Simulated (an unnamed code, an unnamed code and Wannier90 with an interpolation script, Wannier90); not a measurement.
# From a coarse GW mesh to bands everywhere: AlN (P6_3mc), part 2 of 3

Aim: the G0W0 bands of AlN (P6_3mc) along the symmetry lines, with the gap off the mesh.

unnamed code; LDA, Wannier functions and G0W0, plane waves, PAW. Known limits of the many-body steps: not at the basis limit.

So far. Step 2 (LDA bands): The gap is direct, at Γ.

The database entry behind the starting cell differs from later determinations by our own check (inner coordinate u about 0.002 short), so it need not match the best structure at ambient conditions.

### Step 4. Wannier functions by Wannier90 (Al:3s Al:3p N:2p) on 9×9×4

Localised functions give a small Hamiltonian that interpolates between mesh points at no cost.

This step: maximally localised Wannier functions from the overlaps of LDA states (plane waves, PAW).

File w.win:

```
num_iter = 1200
conv_tol = 1.0e-8
conv_window = 5
dis_num_iter = 4000
dis_conv_tol = 1.0e-8
dis_mix_ratio = 0.7
write_hr = true
use_ws_distance = false
num_print_cycles = 50
! dft wannier90 interface
! projections by site (counted from 0) and shell: 0 3S, 1 3S, 0 3P, 1 3P, 2 2P, 3 2P
! states of the run's bands (counted from 1): 1-19
num_bands = 19
num_wann  = 14
dis_win_min = 0.66
dis_win_max = 23.61
dis_froz_min = 0.66
dis_froz_max = 14.06
guiding_centres = true
shell_list = 2 1

begin unit_cell_cart
Ang
        3.112999998856294                      0.0                      0.0
       -1.556499999428147        2.695937080990479                      0.0
                      0.0                      0.0                    4.981
end unit_cell_cart

begin atoms_frac
Al        0.3333333333333333       0.6666666666666666                      0.0
Al        0.6666666666666666       0.3333333333333333                      0.5
N         0.3333333333333333       0.6666666666666666                     0.38
N         0.6666666666666666       0.3333333333333333                     0.88
end atoms_frac

mp_grid = 9 9 4

[... the mesh's points ...]
```

Command:

```console
> OMP_NUM_THREADS=1 mpirun -n 8 wannier90.x w > wannier90.x.log
```

The log of the run:

```text
TEM
                                    ------

                              Lattice Vectors (Ang)
                    a_1     3.113000   0.000000   0.000000
                    a_2    -1.556500   2.695937   0.000000
                    a_3     0.000000   0.000000   4.981000

                   Unit Cell Volume:      41.80280  (Ang^3)

                        Reciprocal-Space Vectors (Ang^-1)
                    b_1     2.018370   1.165306  -0.000000
                    b_2     0.000000   2.330613   0.000000
                    b_3     0.000000  -0.000000   1.261430

 *----------------------------------------------------------------------------*
 |   Site       Fractional Coordinate          Cartesian Coordinate (Ang)     |
 +----------------------------------------------------------------------------+
 | al   1   0.33333   0.66667   0.00000   |    0.00000   1.79729   0.00000    |
 | al   2   0.66667   0.33333   0.50000   |    1.55650   0.89865   2.49050    |
 | n    1   0.33333   0.66667   0.38000   |    0.00000   1.79729   1.89278    |
 | n    2   0.66667   0.33333   0.88000   |    1.55650   0.89865   4.38328    |
 *----------------------------------------------------------------------------*
                                ------------
                                K-POINT GRID
                                ------------

             Grid size =  9 x  9 x  4      Total points =  324

 *---------------------------------- MAIN ------------------------------------*
 |  Number of Wannier Functions               :                14             |
 |  Number of Objective Wannier Functions     :                14             |
 |  Number of input Bloch states              :                19             |
 |  Output verbosity (1=low, 5=high)          :                 1             |
 |  Timing Level (1=low, 5=high)              :                 1             |
 |  Optimisation (0=memory, 3=speed)          :                 3             |
 |  Length Unit                               :               Ang             |
 |  Post-processing setup (write *.nnkp)      :                 F             |
 |  Using Gamma-only branch of algorithms     :                 F             |
 *----------------------------------------------------------------------------*
 *------------------------------- WANNIERISE ---------------------------------*
 |  Total number of iterations                :              1200             |
 |  Number of CG steps before reset           :                 5             |
 |  Trial step length for line search         :             2.000             |
 |  Convergence tolerence                     :         0.100E-07             |
 |  Convergence window                        :                 5             |
 |  Iterations between writing output         :                50             |
 |  Iterations between backing up to disk     :               100             |
 |  Write r^2_nm to file                      :                 F             |
 |  Write xyz WF centres to file              :                 F             |
 |  Write on-site energies <0n|H|0n> to file  :                 F             |
 |  Use guiding centre to control phases      :                 T             |
 |  Use phases for initial projections        :                 F             |
 |  Iterations before starting guiding centres:                 0             |
 |  Iterations between using guiding centres  :                 1             |
 *----------------------------------------------------------------------------*
 *------------------------------- DISENTANGLE --------------------------------*
 |  Using band disentanglement                :                 T             |
 |  Total number of iterations                :              4000             |
 |  Mixing ratio                              :             0.700             |
 |  Convergence tolerence                     :         1.000E-08             |
 |  Convergence window                        :                 3             |
 *----------------------------------------------------------------------------*
 *-------------------------------- PLOTTING ----------------------------------*
 |  Plotting Hamiltonian in WF basis          :                 T             |
 *----------------------------------------------------------------------------*

 *---------------------------------- K-MESH ----------------------------------*
 +----------------------------------------------------------------------------+
 |                    Distance to Nearest-Neighbour Shells                    |
 |                    ------------------------------------                    |
 |          Shell             Distance (Ang^-1)          Multiplicity         |
 |          -----             -----------------          ------------         |
 |             1                   0.258957                      6            |
 |             2                   0.315358                      2            |
 |             3                   0.408055                     12            |
 |             4                   0.448527                      6            |
 |             5                   0.517914                      6            |
 |             6                   0.548294                     12            |
[...]
WF centre and spread    6  (  1.556500,  0.898646,  1.897783 )     3.17627914
  WF centre and spread    7  (  1.556500,  0.524474,  2.775756 )     3.04089788
  WF centre and spread    8  (  1.556500,  1.279013,  2.775754 )     3.04259624
  WF centre and spread    9  ( -0.000000,  1.797291,  1.868251 )     1.02706489
  WF centre and spread   10  ( -0.000000,  1.774411,  1.916376 )     1.02014118
[...]
Sum of centres and spreads ( 10.895500, 18.871560, 28.790085 )    29.68416271

      0     0.297E+02     0.0000000000       29.6841627123       0.60  <-- CONV
        O_D=      0.3187076 O_OD=     10.2887480 O_TOT=     29.6841627 <-- SPRD
 ------------------------------------------------------------------------------
 Cycle:      1
[...]
[... cut ...]
081,  2.824918 )     1.95890299
[...]
Sum of centres and spreads ( 10.895500, 18.871560, 28.785611 )    21.07273852

    350    -0.208E-07     0.0001077174       21.0727385243       4.24  <-- CONV
        O_D=      0.1552905 O_OD=      1.8407409 O_TOT=     21.0727385 <-- SPRD
 Delta: O_D= -0.4514235E-07 O_OD=  0.2433955E-07 O_TOT= -0.2080280E-07 <-- DLTA
 ------------------------------------------------------------------------------
 Cycle:    400
[...]
Sum of centres and spreads ( 10.895500, 18.871560, 28.785609 )    21.07273715

    400    -0.806E-08     0.0000534755       21.0727371461       4.76  <-- CONV
        O_D=      0.1552923 O_OD=      1.8407377 O_TOT=     21.0727371 <-- SPRD
 Delta: O_D= -0.2878191E-07 O_OD=  0.2072086E-07 O_TOT= -0.8061061E-08 <-- DLTA
 ------------------------------------------------------------------------------
 Cycle:    450
[...]
Sum of centres and spreads ( 10.895500, 18.871560, 28.785607 )    21.07273594

    450    -0.531E-07     0.0001321131       21.0727359388       5.28  <-- CONV
        O_D=      0.1552940 O_OD=      1.8407348 O_TOT=     21.0727359 <-- SPRD
 Delta: O_D=  0.1721300E-06 O_OD= -0.2252515E-06 O_TOT= -0.5312144E-07 <-- DLTA
 ------------------------------------------------------------------------------
 Cycle:    500
[...]
Sum of centres and spreads ( 10.895500, 18.871560, 28.785610 )    21.07273487

    500    -0.184E-07     0.0000861733       21.0727348731       5.80  <-- CONV
        O_D=      0.1552950 O_OD=      1.8407328 O_TOT=     21.0727349 <-- SPRD
 Delta: O_D= -0.8900660E-07 O_OD=  0.7058827E-07 O_TOT= -0.1841833E-07 <-- DLTA
 ------------------------------------------------------------------------------
 Cycle:    550
[...]
Sum of centres and spreads ( 10.895500, 18.871560, 28.785611 )    21.07273409

    550     0.160E-06     0.0000682721       21.0727340863       6.32  <-- CONV
        O_D=      0.1552962 O_OD=      1.8407308 O_TOT=     21.0727341 <-- SPRD
 Delta: O_D=  0.1715318E-06 O_OD= -0.1125509E-07 O_TOT=  0.1602767E-06 <-- DLTA
 ------------------------------------------------------------------------------
 Cycle:    600
[...]
Sum of centres and spreads ( 10.895500, 18.871560, 28.785611 )    21.07273268

    600    -0.187E-07     0.0000996921       21.0727326848       6.84  <-- CONV
        O_D=      0.1552977 O_OD=      1.8407279 O_TOT=     21.0727327 <-- SPRD
 Delta: O_D=  0.2585456E-06 O_OD= -0.2772727E-06 O_TOT= -0.1872710E-07 <-- DLTA
 ------------------------------------------------------------------------------
 Cycle:    650
[...]
Sum of centres and spreads ( 10.895500, 18.871560, 28.785609 )    21.07273194

    650    -0.109E-07     0.0000787697       21.0727319359       7.37  <-- CONV
        O_D=      0.1552990 O_OD=      1.8407259 O_TOT=     21.0727319 <-- SPRD
 Delta: O_D= -0.1455422E-06 O_OD=  0.1346756E-06 O_TOT= -0.1086664E-07 <-- DLTA
 ------------------------------------------------------------------------------
 Cycle:    700
[...]
Sum of centres and spreads ( 10.895500, 18.871560, 28.785610 )    21.07273110

    700    -0.708E-08     0.0000610104       21.0727311001       7.88  <-- CONV
        O_D=      0.1553000 O_OD=      1.8407240 O_TOT=     21.0727311 <-- SPRD
 Delta: O_D= -0.4364725E-08 O_OD= -0.2714648E-08 O_TOT= -0.7079372E-08 <-- DLTA
 ------------------------------------------------------------------------------

             <<<     Delta < 1.000E-08  over  5 iterations     >>>
             <<< Wannierisation convergence criteria satisfied >>>

 Final State
[...]
WF centre and spread   10  ( -0.000006,  1.782435,  1.906426 )     0.88331877
  WF centre and spread   11  (  0.000004,  1.812685,  1.906422 )     0.88331204
  WF centre and spread   12  (  1.556502,  0.898961,  4.364434 )     0.88671977
  WF centre and spread   13  (  1.556494,  0.913502,  4.396926 )     0.88331879
  WF centre and spread   14  (  1.556504,  0.883252,  4.396922 )     0.88331204
  Sum of centres and spreads ( 10.895500, 18.871560, 28.785609 )    21.07273091

         Spreads (Ang^2)       Omega I      =    19.076707080
        ================       Omega D      =     0.155300362
                               Omega OD     =     1.840723467
    Final Spread (Ang^2)       Omega Total  =    21.072730909
 ------------------------------------------------------------------------------

 Writing checkpoint file w.chk... done

 *---------------------------------------------------------------------------*
 |                               PLOTTING                                    |
 *---------------------------------------------------------------------------*

 All done: wannier90 exiting
```

Numbers from this step:

```
gauge-invariant spread     : 19.08 Å²
diagonal spread            : 0.1553 Å²
off-diagonal spread        : 1.841 Å²
total spread               : 21.07 Å²
disentanglement steps      : 136
r.m.s. interpolation error : 0.003104 eV
r.m.s. error near the gap  : 0.003903 eV
```

Near the gap the model misses directly solved bands by 3.9 meV r.m.s. and by 40 meV at most in the window tested. This tests the starting bands, not the corrections carried with them.

Wannier functions, by row:

| function | x (Å) | y (Å) | z (Å) | spread (Å²) | nearest atom | distance (Å) |
| --- | --- | --- | --- | --- | --- | --- |
| 1 | -0.768 | 2.241 | 0.334 | 1.959 | Al1 | 0.948 |
| 2 | 0.788 | 0.455 | 2.825 | 1.959 | Al2 | 0.948 |
| 3 | 0 | 1.797 | -1.014 | 2.006 | Al1 | 1.014 |
| 4 | 0.768 | 2.241 | 0.334 | 1.959 | Al1 | 0.948 |
| 5 | 0 | 0.91 | 0.334 | 1.959 | Al1 | 0.948 |
| 6 | 1.556 | 0.899 | 1.477 | 2.006 | Al2 | 1.014 |
| 7 | 2.325 | 0.455 | 2.825 | 1.959 | Al2 | 0.948 |
| 8 | 1.556 | 1.786 | 2.825 | 1.959 | Al2 | 0.948 |
| 9 | 0 | 1.797 | 1.874 | 0.887 | N3 | 0.019 |
| 10 | 0 | 1.782 | 1.906 | 0.883 | N3 | 0.02 |
| 11 | 0 | 1.813 | 1.906 | 0.883 | N3 | 0.021 |
| 12 | 1.557 | 0.899 | 4.364 | 0.887 | N4 | 0.019 |
| 13 | 1.556 | 0.914 | 4.397 | 0.883 | N4 | 0.02 |
| 14 | 1.557 | 0.883 | 4.397 | 0.883 | N4 | 0.021 |

Frozen up to 7.24 eV; above it the model need not follow the bands. The electronic bands at the labelled points (eV, zero at the valence-band top):

| point | band 5 | band 6 | band 7 | band 8 | band 9 | band 10 | band 11 | band 12 |
| --- | --- | --- | --- | --- | --- | --- | --- | --- |
| Γ | -0.83 | -0.18 | -0.18 | 0.00 | 4.24 | 6.56 | 10.48 | 11.09 |
| halfway | -2.43 | -1.55 | -0.44 | -0.38 | 6.16 | 7.56 | 8.02 | 9.92 |
| M | -3.35 | -2.07 | -1.79 | -0.66 | 5.69 | 5.72 | 8.73 | 10.15 |
| halfway | -3.10 | -3.00 | -1.88 | -1.50 | 5.40 | 7.02 | 9.04 | 9.94 |
| K | -3.78 | -2.43 | -2.39 | -2.39 | 4.93 | 8.24 | 9.56 | 9.56 |
| halfway | -3.35 | -1.68 | -0.87 | -0.59 | 6.80 | 7.39 | 8.81 | 8.99 |
| Γ | -0.83 | -0.18 | -0.18 | 0.00 | 4.24 | 6.56 | 10.48 | 11.09 |
| halfway | -0.74 | -0.74 | -0.28 | -0.28 | 5.17 | 6.69 | 10.14 | 11.04 |
| A | -0.52 | -0.52 | -0.52 | -0.52 | 6.42 | 6.42 | 10.18 | 10.18 |
| halfway | -1.59 | -1.59 | -1.02 | -1.02 | 6.45 | 6.45 | 9.46 | 9.46 |
| L | -1.44 | -1.44 | -1.36 | -1.36 | 5.21 | 5.21 | 9.91 | 9.91 |
| halfway | -2.74 | -2.74 | -0.92 | -0.92 | 6.07 | 6.07 | 9.26 | 9.26 |
| H | -3.86 | -3.86 | -0.79 | -0.79 | 7.31 | 7.31 | 7.75 | 7.75 |
| halfway | -1.82 | -1.82 | -1.21 | -1.21 | 6.64 | 6.64 | 9.39 | 9.39 |
| A | -0.52 | -0.52 | -0.52 | -0.52 | 6.42 | 6.42 | 10.18 | 10.18 |
| jump to L | -1.44 | -1.44 | -1.36 | -1.36 | 5.21 | 5.21 | 9.91 | 9.91 |
| halfway | -2.57 | -1.90 | -1.20 | -0.91 | 4.97 | 5.78 | 9.19 | 10.07 |
| M | -3.35 | -2.07 | -1.79 | -0.66 | 5.69 | 5.72 | 8.73 | 10.15 |
| jump to H | -3.86 | -3.86 | -0.79 | -0.79 | 7.31 | 7.31 | 7.75 | 7.75 |
| halfway | -4.45 | -2.93 | -1.48 | -1.48 | 5.77 | 8.15 | 8.57 | 8.57 |
| K | -3.78 | -2.43 | -2.39 | -2.39 | 4.93 | 8.24 | 9.56 | 9.56 |

The same for Kohn-Sham, solved directly:

| point | band 5 | band 6 | band 7 | band 8 | band 9 | band 10 | band 11 | band 12 |
| --- | --- | --- | --- | --- | --- | --- | --- | --- |
| Γ | -0.83 | -0.18 | -0.18 | 0.00 | 4.24 | 6.56 | 10.48 | 10.98 |
| M | -3.35 | -2.07 | -1.79 | -0.66 | 5.69 | 5.70 | 8.11 | 10.16 |
| K | -3.78 | -2.43 | -2.39 | -2.39 | 4.93 | 8.24 | 9.56 | 9.56 |
| Γ | -0.83 | -0.18 | -0.18 | 0.00 | 4.24 | 6.56 | 10.48 | 10.98 |
| A | -0.52 | -0.52 | -0.52 | -0.52 | 6.42 | 6.42 | 10.18 | 10.18 |
| L | -1.44 | -1.44 | -1.36 | -1.36 | 5.22 | 5.22 | 9.12 | 9.12 |
| H | -3.86 | -3.86 | -0.79 | -0.79 | 7.31 | 7.31 | 7.75 | 7.75 |
| A | -0.52 | -0.52 | -0.52 | -0.52 | 6.42 | 6.42 | 10.18 | 10.18 |
| L | -1.44 | -1.44 | -1.36 | -1.36 | 5.22 | 5.22 | 9.12 | 9.12 |
| M | -3.35 | -2.07 | -1.79 | -0.66 | 5.69 | 5.70 | 8.11 | 10.16 |
| H | -3.86 | -3.86 | -0.79 | -0.79 | 7.31 | 7.31 | 7.75 | 7.75 |
| K | -3.78 | -2.43 | -2.39 | -2.39 | 4.93 | 8.24 | 9.56 | 9.56 |

[end of part 2 of 3]

[Paths, hosts, dates, memory and timing lines, banners, echoed tables and standing remarks are left out of the program output.]

[Logs are printed without paths, hosts, clocks, repeated set-up lines and the standing remarks that a program may print on its own settings, such as how far it seeks lower states.]

[Runs of the session that timed out or met a known fault of the program may be left out.]

[Hosts, paths, dates, database ids (printed as entryN), source tags and the programs' standing remarks are cut or masked in the printed files.]
